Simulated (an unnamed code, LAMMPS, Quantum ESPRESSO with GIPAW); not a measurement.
# 29Si and 17O NMR of a model of silicate glass

Wanted: shieldings and quadrupolar couplings for each kind of site. The system is a silicate glass of 40 atoms, Si8Ba8O24.

## (1) A classical quench

A glass has no crystal structure to start from, so one is made by melting and cooling.

8 SiO2 and 8 BaO are placed at random in a cube, melted at 3500 K and cooled at 10 K/ps under a pair potential with partial charges, then annealed from 600 K and put through a short minimisation. The parameters are a working set for making starting structures, not a validated force field for this composition.

The input, glass.data:

```
glass

40 atoms
3 atom types

0 8.8621 xlo xhi
0 8.8621 ylo yhi
0 8.8621 zlo zhi

Masses

1 28.085 # Si
2 137.327 # Ba
3 15.999 # O

Atoms # charge

1 1 2.4000 5.1984 1.7875 7.2681
2 1 2.4000 6.8429 6.8127 4.4483
3 1 2.4000 2.8151 1.0901 0.8147
4 1 2.4000 2.3204 1.3983 2.8627
5 1 2.4000 8.1742 6.3322 7.3575
6 1 2.4000 1.2963 4.6643 8.5532
7 1 2.4000 2.0836 1.3075 4.9403
8 1 2.4000 2.3578 6.5189 5.8877
9 2 1.2000 7.7662 7.4730 1.4901
10 2 1.2000 1.1598 7.1300 1.9443
11 2 1.2000 8.5229 1.1957 4.8630
12 2 1.2000 2.9591 4.9149 3.1009
13 2 1.2000 8.4359 0.4842 1.6171
14 2 1.2000 8.6052 2.6262 7.2668
15 2 1.2000 4.6811 3.0525 8.4167
16 2 1.2000 0.0412 7.5747 4.0278
17 3 -1.2000 7.0443 2.0350 3.6261
18 3 -1.2000 6.0235 3.9179 1.9980
19 3 -1.2000 8.8187 3.6934 0.3385
20 3 -1.2000 4.9006 1.7591 3.8563
21 3 -1.2000 4.5118 7.2114 3.8455
22 3 -1.2000 4.9447 5.9007 6.4108
23 3 -1.2000 0.9841 5.4673 4.2042
24 3 -1.2000 7.2951 1.8241 1.2613
[... 13 lines left out ...]
38 3 -1.2000 3.4391 4.8693 7.3281
39 3 -1.2000 5.9000 7.0222 7.8019
40 3 -1.2000 2.1661 4.4126 5.2096
```

The input, in.glass:

```
units metal
atom_style charge
boundary p p p
read_data glass.data
pair_style hybrid/overlay coul/dsf 0.25 8.0 pedone 5.5
pair_coeff * * coul/dsf
pair_coeff 1 1 pedone 0 1 1 20 # Si-Si
pair_coeff 1 2 pedone 0 1 1 20 # Si-Ba
pair_coeff 1 3 pedone 0.340554 2.0067 2.1 1 # Si-O
pair_coeff 2 2 pedone 0 1 1 20 # Ba-Ba
pair_coeff 2 3 pedone 0.065011 1.547596 3.39341 5 # Ba-O
pair_coeff 3 3 pedone 0.042395 1.379316 3.618701 22 # O-O
neigh_modify every 1 delay 0 check yes one 4000
minimize 1e-6 1e-6 300 3000
reset_timestep 0
timestep 0.001
velocity all create 3500 255 mom yes rot yes
thermo_style custom step temp pe press vol density
thermo 5000
fix 1 all nvt temp 3500 3500 0.1
run 20000
unfix 1
timestep 0.002
thermo 13333
dump 1 all custom 32000 quench.dump id type xs ys zs
dump_modify 1 sort id
fix 2 all nvt temp 3500 300 0.1
run 160000
unfix 2
undump 1
thermo 2500
fix 3 all npt temp 600 300 0.1 iso 1.0 1.0 1.0
run 15000
unfix 3
fix 4 all box/relax iso 0.0
minimize 1e-10 1e-8 2000 20000
write_dump all custom final.dump id type xs ys zs modify sort id
```

The run is started by

```bash
lmp -in in.glass -log none -nocite
```

Numbers of over 12 decimals in the logs are rounded to 6 here.

The log of the run:

```text
LAMMPS
  orthogonal box = (0 0 0) to (8.8621 8.8621 8.8621)
  40 atoms
   Step          Temp          E_pair         E_mol          TotEng         Press
         0   0             -175.60094      0             -175.60094      376116.91
       150   0             -528.26541      0             -528.26541      6212.4654
Loop on 1 procs for 150 steps with 40 atoms
Minimization stats:
  Stopping criterion = linesearch alpha is zero
  Energy initial, next-to-last, final =
     -175.600940696904  -528.265409476338  -528.265409476338
   Step          Temp          PotEng         Press          Volume        Density
         0   3500          -528.26541      33289.834      696.00112      4.0732572
      5000   2856.4514     -507.67429      76683.528      696.00112      4.0732572
     10000   3086.4535     -511.87721      44487.414      696.00112      4.0732572
     15000   3449.6641     -510.1102       57203.222      696.00112      4.0732572
     20000   3472.9402     -512.34942      68422.838      696.00112      4.0732572
Loop on 1 procs for 20000 steps with 40 atoms
   Step          Temp          PotEng         Press          Volume        Density
     20000   3472.9402     -512.34942      68422.838      696.00112      4.0732572
     26666   3203.0355     -509.88855     -15749.428      696.00112      4.0732572
     39999   3130.0646     -512.49469      47546.927      696.00112      4.0732572
     53332   2369.6534     -513.82405      21696.911      696.00112      4.0732572
     66665   2449.0885     -517.80899      30511.641      696.00112      4.0732572
     79998   2455.6432     -517.55355      63111.081      696.00112      4.0732572
     93331   1926.9856     -519.70745      17520.842      696.00112      4.0732572
    106664   1933.2661     -521.48837      34687.095      696.00112      4.0732572
    119997   1502.9535     -519.97531      19575.566      696.00112      4.0732572
    133330   1409.346      -525.07351      27969.555      696.00112      4.0732572
    146663   807.23994     -527.17464     -9970.4153      696.00112      4.0732572
    159996   729.97152     -528.11274      10151.853      696.00112      4.0732572
    173329   568.845       -529.76085      5959.6005      696.00112      4.0732572
    180000   303.5348      -530.64863     -5534.2145      696.00112      4.0732572
Loop on 1 procs for 160000 steps with 40 atoms
   Step          Temp          PotEng         Press          Volume        Density
    180000   303.5348      -530.64863     -5534.2145      696.00112      4.0732572
    182500   521.27072     -528.93294     -3584.8096      721.50738      3.9292621
    185000   540.46861     -529.07347      10842.543      697.5587       4.064162
    187500   507.93853     -529.91754      3154.4163      679.67972      4.1710698
    190000   345.92464     -530.05212     -12407.776      701.06516      4.0438347
    192500   365.52653     -530.0407       13416.579      693.85431      4.0858601
    195000   314.58478     -530.37207     -1221.5152      703.52998      4.0296671
Loop on 1 procs for 15000 steps with 40 atoms
WARNING: Energy due to 1 extra global DOFs will be included in minimizer energies
   Step          Temp          PotEng         Press          Volume        Density
    195000   314.58478     -530.37207     -1221.5152      703.52998      4.0296671
    195221   314.58478     -531.58715      2468.2322      689.35373      4.1125354
Loop on 1 procs for 221 steps with 40 atoms
Minimization stats:
  Stopping criterion = energy tolerance
  Energy initial, next-to-last, final =
     -530.372069016143  -531.587148035598  -531.587148078353
```

## (2) Relaxation by DFT

Shieldings move by ppm for hundredths of an ångström, so the atoms must first be relaxed by DFT. Cell and atoms are free.

This step: DFT, PBEsol, plane waves, PAW, scalar-relativistic, relaxation; PAW set soft_1 (unnamed code).

The input, input.yaml:

```yaml
crystal:
  lattice:
    - [8.8337962189, 0.0, 0.0]
    - [0.0, 8.8337962189, 0.0]
    - [0.0, 0.0, 8.8337962189]
  atoms:
    - { symbol: Si, position: [0.116993, 0.2807, 0.62373] }
    - { symbol: Si, position: [0.707769, 0.724443, 0.61936] }
    - { symbol: Si, position: [0.515782, 0.539144, 0.038961] }
    - { symbol: Si, position: [0.653198, 0.100304, 0.086716] }
    - { symbol: Si, position: [0.133416, 0.042582, 0.372612] }
    - { symbol: Si, position: [0.788632, 0.970211, 0.379139] }
    - { symbol: Si, position: [0.165553, 0.560633, 0.147505] }
    - { symbol: Si, position: [0.48904, 0.856265, 0.863716] }
    - { symbol: Ba, position: [0.648106, 0.224313, 0.716412] }
    - { symbol: Ba, position: [0.873627, 0.475923, 0.898441] }
    - { symbol: Ba, position: [0.849243, 0.411008, 0.350378] }
    - { symbol: Ba, position: [0.436039, 0.827967, 0.278401] }
    - { symbol: Ba, position: [0.997242, 0.944341, 0.950596] }
    - { symbol: Ba, position: [0.425397, 0.378432, 0.386564] }
    - { symbol: Ba, position: [0.273156, 0.215984, 0.96896] }
    - { symbol: Ba, position: [0.156955, 0.710579, 0.635354] }
    - { symbol: O, position: [0.720275, 0.973436, 0.206874] }
    - { symbol: O, position: [0.734296, 0.121315, 0.456576] }
    - { symbol: O, position: [0.561999, 0.422765, 0.918144] }
    - { symbol: O, position: [0.087325, 0.670135, 0.033137] }
    - { symbol: O, position: [0.967523, 0.963344, 0.375388] }
    - { symbol: O, position: [0.020115, 0.43208, 0.626991] }
    - { symbol: O, position: [0.291459, 0.317536, 0.653322] }
    - { symbol: O, position: [0.339263, 0.518035, 0.087862] }
    - { symbol: O, position: [0.789609, 0.19128, 0.026308] }
    - { symbol: O, position: [0.579234, 0.000682, 0.94273] }
    - { symbol: O, position: [0.105818, 0.208554, 0.452447] }
    - { symbol: O, position: [0.5218, 0.711786, 0.971444] }
    - { symbol: O, position: [0.24946, 0.958311, 0.477345] }
    - { symbol: O, position: [0.073993, 0.408103, 0.144206] }
    - { symbol: O, position: [0.195766, 0.621012, 0.31428] }
    - { symbol: O, position: [0.189514, 0.04505, 0.205097] }
    - { symbol: O, position: [0.049657, 0.172516, 0.748584] }
    - { symbol: O, position: [0.671583, 0.553646, 0.585526] }
    - { symbol: O, position: [0.52207, 0.183771, 0.168008] }
    - { symbol: O, position: [0.566832, 0.811922, 0.705643] }
    - { symbol: O, position: [0.613452, 0.541773, 0.188539] }
    - { symbol: O, position: [0.852409, 0.753189, 0.720912] }
    - { symbol: O, position: [0.72474, 0.821008, 0.461734] }
    - { symbol: O, position: [0.318882, 0.892722, 0.855732] }
  symmetry: { detect: false }
kpoints:
  mp_grid: { grid: [2, 2, 2] }
scf:
  occupations: { method: fermi_dirac, width: 0.05 }
hamiltonian:
  xc: pbesol
  pseudopotentials: { kind: paw, paw: { folder: soft_1 }, xc_functional: pbe }
output:
  forces: true
  stress: true
relax:
  f_tol: 0.04
  max_steps: 160
  escape_saddle: false
  cell: { stress_tol: 0.4, fix: [] }
```

The run is started by

```bash
dft run input.yaml --threads 4 --pin off --max-ram 14336MiB --backend cpu --events-out ev --progress --plain --runs-dir out
```

The log of the run:

```text
Engine: dft, aarch64-unknown-linux-gnu
Pseudopotentials: kind: paw
Pseudopotential: Si, paw, valence charge 4, recommended cutoff 420 eV (normal), soft_1/Si.paw
Pseudopotential: Ba, paw, valence charge 10, recommended cutoff 420 eV (normal), soft_1/Ba.paw
Pseudopotential: O, paw, valence charge 6, recommended cutoff 420 eV (normal), soft_1/O.paw
Functional definition: PBEsol
  exchange = pbesol_x
  correlation = pbesol_c
Crystal: 40 atoms, lattice volume = 689.354 Å³
Basis set: ecut = 420 eV, 13397 PW (Γ), exchange–correlation on 120×120×120 points (8 copies of the dense FFT grid, shifted against one another)
Bands: 168, of which v1, the nominal top of the filled ones, is band 128 counted from 1 (127 counted from 0)
Symmetry: 1 space group operations
k-points: 8
Non-local potential: Si, projectors of the file, l = 0: 2, l = 1: 2, l = 2: 1
Non-local potential: Ba, projectors of the file, l = 0: 3, l = 1: 2, l = 2: 2, l = 3: 2
Non-local potential: O, projectors of the file, l = 0: 2, l = 1: 2, l = 2: 1
PAW form: soft (Blöchl's): semilocal exchange-correlation on the pseudo side does not see the compensation charge
PAW frozen core: Si, regenerated for the run's functional, and the local potential with it (the file was generated under x = pbe(κ = 0.804, μ = 0.219515), c = pbe(β = 0.066725))
PAW frozen core: Ba, regenerated for the run's functional, and the local potential with it (the file was generated under x = pbe(κ = 0.804, μ = 0.219515), c = pbe(β = 0.066725))
PAW frozen core: O, regenerated for the run's functional, and the local potential with it (the file was generated under x = pbe(κ = 0.804, μ = 0.219515), c = pbe(β = 0.066725))
PAW one-centre angular grid: Si, 110 points (default); XC on 64 Gauss nodes
PAW one-centre angular grid: Ba, 194 points (default); XC on 64 Gauss nodes
PAW one-centre angular grid: O, 110 points (default); XC on 64 Gauss nodes
Initial density: superposition of atomic densities (chi_scale 0.1, normalization cell, long waves kept (reshape's long-wave potential 0.41 eV rms))
Initial wavefunctions: pseudopotential atomic-orbital guess
Functional: x = pbesol(κ = 0.804, μ = 0.123457), c = pbesol(β = 0.046)
SCF iter   1: F=—  HF=-65402.528724 eV  |F-HF|=—  |Δ(HF+E_count)|=         —  Δρ=5.29e-2  dr2=4.82e1  ethr=3.10e-3  ⟨swp⟩=10.1  Hψ=7807  notcnv=0  defer=173
preconditioner: auto → Resta (q_TF=auto, 2.313 Å⁻¹)  ε∞=4.2  [insulator: Δε(μ)=0.922 eV  Ē_g=12.238 eV  σ=0.050 eV  W_gap=1.00  n_scr=146 (ndim 8)  ℏωp=21.9 eV  f_vac=0.002  D(μ)=0.01/eV (n_scr^D=0)  ε∞_Penn≈4.2]
SCF iter   2: F=—  HF=-65392.086321 eV  |F-HF|=—  |Δ(HF+E_count)|=    1.04e1  Δρ=3.03e-2  dr2=1.65e1  ethr=3.10e-3  ⟨swp⟩=3.2  Hψ=2498  notcnv=0  defer=229
SCF iter   3: F=—  HF=-65386.771939 eV  |F-HF|=—  |Δ(HF+E_count)|=    5.31e0  Δρ=8.00e-3  dr2=9.40e-1  ethr=3.10e-3  ⟨swp⟩=4.2  Hψ=2718  notcnv=0  defer=251
SCF iter   4: F=—  HF=-65386.634138 eV  |F-HF|=—  |Δ(HF+E_count)|=   1.38e-1  Δρ=5.34e-3  dr2=1.94e-1  ethr=3.67e-4  ⟨swp⟩=4.5  Hψ=2572  notcnv=0  defer=258
SCF iter   5: F=—  HF=-65386.619025 eV  |F-HF|=—  |Δ(HF+E_count)|=   1.51e-2  Δρ=1.27e-3  dr2=1.56e-2  ethr=7.57e-5  ⟨swp⟩=3.2  Hψ=2360  notcnv=0  defer=258
SCF iter   6: F=—  HF=-65386.625093 eV  |F-HF|=—  |Δ(HF+E_count)|=   6.07e-3  Δρ=6.07e-4  dr2=2.44e-3  ethr=6.09e-6  ⟨swp⟩=2.0  Hψ=2164  notcnv=0  defer=258
SCF iter   7: F=—  HF=-65386.626001 eV  |F-HF|=—  |Δ(HF+E_count)|=   9.08e-4  Δρ=3.01e-4  dr2=5.52e-4  ethr=9.51e-7  ⟨swp⟩=2.1  Hψ=2047  notcnv=0  defer=258
SCF iter   8: F=—  HF=-65386.626225 eV  |F-HF|=—  |Δ(HF+E_count)|=   2.24e-4  Δρ=6.14e-5  dr2=3.42e-5  ethr=2.16e-7  ⟨swp⟩=2.0  Hψ=2041  notcnv=0  defer=258
SCF iter   9: F=—  HF=-65386.626237 eV  |F-HF|=—  |Δ(HF+E_count)|=   1.19e-5  Δρ=3.52e-5  dr2=8.09e-6  ethr=1.34e-8  ⟨swp⟩=2.0  Hψ=2304  notcnv=0  defer=258
[...]
E_band       = -701.852124
  E_kinetic    = 5729.630617
  E_local      = -13616.260918  (includes V_loc(G=0)·N_el)
  E_nonlocal   = 2196.378275
  E_hartree    = 5007.484911
  E_xc         = -3743.650631
  E_vxc        = -3620.274524  (∫ρ·V_xc dr)
  E_paw        = -48640.541511  (= ΣΔE_a)
  E_vpaw       = -1406.310933  (= ΣTr[D̂ρ^β])
  E_aug_tail   = 0.019167  (compensation charges beyond the density's cutoff)
  E_ewald      = -12326.954391
  E_core_change = 2.310896  (= ΣΔE_core)
  E_smearing   = -0.000000  (= −TS)
  E_closure    = -0.000000  (closes the sum)
  Σ components = -65391.583585   (vs F -65391.583585, Δ=0.00e0)
--- Forces (eV/Å), atoms counted from 1 ---
  atom   1  Si    -0.00358999     0.00845457     0.00909598
  atom   2  Si     0.00137332     0.01143773    -0.00106272
  atom   3  Si     0.00087613     0.00043940    -0.00096829
  atom   4  Si     0.00759279     0.00572720     0.00528698
  atom   5  Si    -0.00734206    -0.00668690    -0.00754792
  atom   6  Si    -0.00860095     0.00988529    -0.00698245
  atom   7  Si     0.00535420    -0.00633571    -0.00249502
  atom   8  Si     0.00347905     0.00623506    -0.00025598
  atom   9  Ba     0.01020828    -0.00706449     0.00425451
  atom  10  Ba     0.00368860    -0.00422480     0.00015133
  atom  11  Ba    -0.01084880    -0.00252108     0.00304144
  atom  12  Ba     0.00041911     0.00200161    -0.00219341
  atom  13  Ba    -0.00258197    -0.00190459     0.00173811
  atom  14  Ba     0.00966222    -0.00919120    -0.00143805
[...]
atom  36  O     -0.00313852    -0.00373543     0.00084483
  atom  37  O      0.00227002     0.00598367    -0.00348333
  atom  38  O      0.00087547     0.00023855     0.00181942
  atom  39  O      0.00359400    -0.00792717     0.00620662
  atom  40  O     -0.00337292     0.00134030     0.00448591
  max |Σ_I F_I| component: 1.69e-5 eV/Å
--- Stress (GPa, compression-positive) ---
        0.010736       0.041465       0.003367
        0.041466       0.096710      -0.021738
        0.003367      -0.021738      -0.004528
  P = ⅓ Tr σ = 0.0343 GPa (0.343 kbar)
--- Relaxed structure (25 steps of the walk, 24 accepted, 2 SCFs on fresh bases) ---
  F+E_penalty+E_count = -65391.58358515 eV   max|allowed force component| = 1.220e-2 eV/Å   (the final SCF, on the basis selected at the relaxed cell)
  cell:  # Å, volume = 659.6859 Å³
    - [8.002480, 0.672438, -0.177216]
    - [0.672438, 9.636281, -0.415287]
    - [-0.177216, -0.415287, 8.625784]
  atoms:
    - { symbol: Si, position: [0.142286, 0.289953, 0.626748] }
    - { symbol: Si, position: [0.729030, 0.796310, 0.624397] }
    - { symbol: Si, position: [0.507470, 0.534773, 0.016522] }
    - { symbol: Si, position: [0.630395, 0.074474, 0.085473] }
    - { symbol: Si, position: [0.154157, 0.028998, 0.385898] }
    - { symbol: Si, position: [0.763494, 1.035975, 0.406055] }
    - { symbol: Si, position: [0.164124, 0.540733, 0.144497] }
    - { symbol: Si, position: [0.463170, 0.828390, 0.877830] }
    - { symbol: Ba, position: [0.655322, 0.195343, 0.757542] }
    - { symbol: Ba, position: [0.875547, 0.527984, 0.817656] }
    - { symbol: Ba, position: [0.872099, 0.422606, 0.329709] }
    - { symbol: Ba, position: [0.487715, 0.778757, 0.306959] }
    - { symbol: Ba, position: [1.007397, 0.867506, 1.042258] }
    - { symbol: Ba, position: [0.400610, 0.345384, 0.367665] }
    - { symbol: Ba, position: [0.217158, 0.163103, 0.965037] }
    - { symbol: Ba, position: [0.151886, 0.728089, 0.587272] }
    - { symbol: O, position: [0.671025, 0.979902, 0.240298] }
    - { symbol: O, position: [0.712811, 0.201427, 0.448029] }
    - { symbol: O, position: [0.606075, 0.443781, 0.875045] }
    - { symbol: O, position: [-0.019897, 0.615760, 0.085353] }
    - { symbol: O, position: [0.963304, 0.974845, 0.387075] }
    - { symbol: O, position: [0.101546, 0.452337, 0.577236] }
    - { symbol: O, position: [0.333475, 0.245545, 0.691852] }
    - { symbol: O, position: [0.299871, 0.537706, 0.00180159] }
    - { symbol: O, position: [0.805498, 0.099105, 0.018073] }
    - { symbol: O, position: [0.540288, -0.030054, 0.951029] }
    - { symbol: O, position: [0.122815, 0.197499, 0.450944] }
    - { symbol: O, position: [0.531393, 0.705513, 0.996166] }
    - { symbol: O, position: [0.275867, 0.927389, 0.492201] }
    - { symbol: O, position: [0.145805, 0.378536, 0.172213] }
[...]
- { symbol: O, position: [0.551101, 0.780401, 0.708111] }
    - { symbol: O, position: [0.579263, 0.510387, 0.191764] }
    - { symbol: O, position: [0.881354, 0.798466, 0.752615] }
    - { symbol: O, position: [0.691878, 0.948481, 0.539679] }
    - { symbol: O, position: [0.262483, 0.858639, 0.858924] }
[key lines of the parts left out:]
SCF converged after 4 iterations
Free energy (F): -65391.583585 eV
Fermi energy:    7.491036 eV
```

Elapsed: 8.1 min, on 4 threads of Arm Neoverse V1, shared host; peak memory 2.8 GiB; 32 min of CPU time.

The steps of the relaxation (22 of 27):

| step | energy less that of the first step (eV) | largest force component (eV/Å) | pressure (GPa) | volume (Å³) |
| --- | --- | --- | --- | --- |
| 1 | 0.0000 | 2.9011 | 1.36 | 689.35 |
| 2 | -2.5384 | 1.3967 | 5.17 | 631.45 |
| 3 | -3.1920 | 0.9649 | 3.14 | 631.18 |
| 5 | -3.9271 | 0.2219 | -0.08 | 641.82 |
| 6 | -4.0000 | 0.2148 | 0.00 | 646.55 |
| 7 | -4.0959 | 0.2526 | -0.11 | 656.14 |
| 8 | -4.1307 | 0.3015 | -0.19 | 662.48 |
| 10 | -4.2440 | 0.3708 | -0.25 | 667.22 |
| 11 | -4.2718 | 0.3462 | 0.14 | 665.85 |
| 12 | -4.3420 | 0.2793 | 0.01 | 669.99 |
| 13 | -4.3637 | 0.4692 | -0.31 | 674.90 |
| 15 | -4.4827 | 0.3672 | -0.15 | 677.17 |
| 16 | -4.5891 | 0.1720 | -0.04 | 670.68 |
| 17 | -4.6351 | 0.1428 | 0.04 | 665.47 |
| 18 | -4.6953 | 0.1295 | 0.04 | 657.98 |
| 20 | -4.7143 | 0.0239 | 0.01 | 655.70 |
| 21* | -4.9002 | 0.0273 | 0.36 | 655.70 |
| 22 | -4.8996 | 0.1789 | 0.03 | 655.25 |
| 23 | -4.9328 | 0.1355 | -0.07 | 660.25 |
| 25 | -4.9437 | 0.0639 | 0.04 | 659.18 |
| 26 | -4.9447 | 0.0121 | 0.00 | 659.69 |
| 27* | -4.9573 | 0.0122 | 0.03 | 659.69 |

Relaxation steps marked * repeat the geometry before them on a plane-wave basis chosen anew for their cell, so energy and pressure can jump there. Other such steps can lie between the rows shown. Relaxation step 22 was tried and not accepted.

| cell as run | before | after | change |
| --- | --- | --- | --- |
| a (Å) | 8.834 | 8.033 | -9.1 % |
| b (Å) | 8.834 | 9.669 | +9.5 % |
| c (Å) | 8.834 | 8.638 | -2.2 % |
| α (°) | 90.00 | 95.29 | +5.9 % |
| β (°) | 90.00 | 92.67 | +3.0 % |
| γ (°) | 90.00 | 81.16 | -9.8 % |
| volume (Å³/atom) | 17.23 | 16.49 | -4.3 % |

The atoms that moved most (Å, as changes of fractional coordinates times the final cell):

| atom | dx | dy | dz | length |
| --- | --- | --- | --- | --- |
| O34 | 0.806 | 1.194 | -0.870 | 1.683 |
| O39 | -0.191 | 1.174 | 0.625 | 1.344 |
| O20 | -0.904 | -0.618 | 0.492 | 1.200 |
| Ba13 | 0.013 | -0.772 | 0.821 | 1.127 |
| O33 | -0.344 | 0.865 | -0.053 | 0.932 |
| Ba10 | 0.065 | 0.537 | -0.719 | 0.899 |
| O25 | 0.067 | -0.874 | -0.036 | 0.877 |
| O22 | 0.674 | 0.271 | -0.452 | 0.856 |

Final coordinates:

```xyz
40
Lattice="8.0025 0.6724 -0.1772 0.6724 9.6363 -0.4153 -0.1772 -0.4153 8.6258" Properties=species:S:1:pos:R:3 pbc="T T T"
Si    1.2226    2.6295    5.2606
Si    6.2589    7.9044    4.9260
Si    4.4177    5.4876   -0.1695
Si    5.0797    1.1061    0.5946
Si    1.1847    0.2228    3.2893
Si    6.7345   10.3277    2.9370
Si    1.6514    5.2610    0.9928
Si    4.1080    7.9295    7.1459
Ba    5.2413    2.0084    6.3371
Ba    7.2167    5.3370    6.6785
Ba    7.2047    4.5219    2.5139
Ba    4.3722    7.7048    2.2379
Ba    8.4603    8.6041    8.4515
Ba    3.3730    3.4449    2.9570
Ba    1.6765    1.3170    8.2180
Ba    1.6010    6.8743    4.7364
O     5.9862    9.7940    1.5469
O     5.7603    2.2343    3.6546
O     4.9934    4.3205    7.2563
O     0.2397    5.8848    0.4840
O     8.2957    9.8809    2.7633
O     1.0145    4.1874    4.7733
O     2.7111    2.3031    5.8067
O     2.7610    5.3824   -0.2609
O     6.5094    1.4891   -0.0280
O     4.1349   -0.3213    8.1201
O     1.0357    1.7985    3.7860
O     4.5503    6.7422    8.2056
O     2.7440    8.9177    3.8116
O     1.3908    3.6742    1.3024
O     2.2535    6.0066    2.3168
O     1.6647    0.1527    1.7494
O     0.0365    2.2499    6.3241
O     6.4490    6.7375    3.8319
O     4.0576    2.3048    0.8168
O     4.8095    7.5967    5.6863
O     4.9448    5.2281    1.3395
O     7.4566    7.9743    6.0041
O     6.0789    9.3810    4.1387
O     2.5257    8.0939    7.0058
```

(Part 1 of 3 ends here.)

[Banner, clock, file and message-heading lines were taken out of the pw.x and gipaw.x logs.]

[Logs are printed without paths, hosts, clocks, repeated set-up lines and the standing remarks that a program may print on its own settings, such as how far it seeks lower states.]

[Hosts, paths, dates, database ids (printed as entryN), source tags and the programs' standing remarks are cut or masked in the printed files.]

[Where a shifted k mesh is named, it is that of the shielding runs; field gradients and relaxations by the unnamed code can have run on the unshifted mesh.]

[This study's Quantum ESPRESSO runs used a patched development version (8.0dev).]
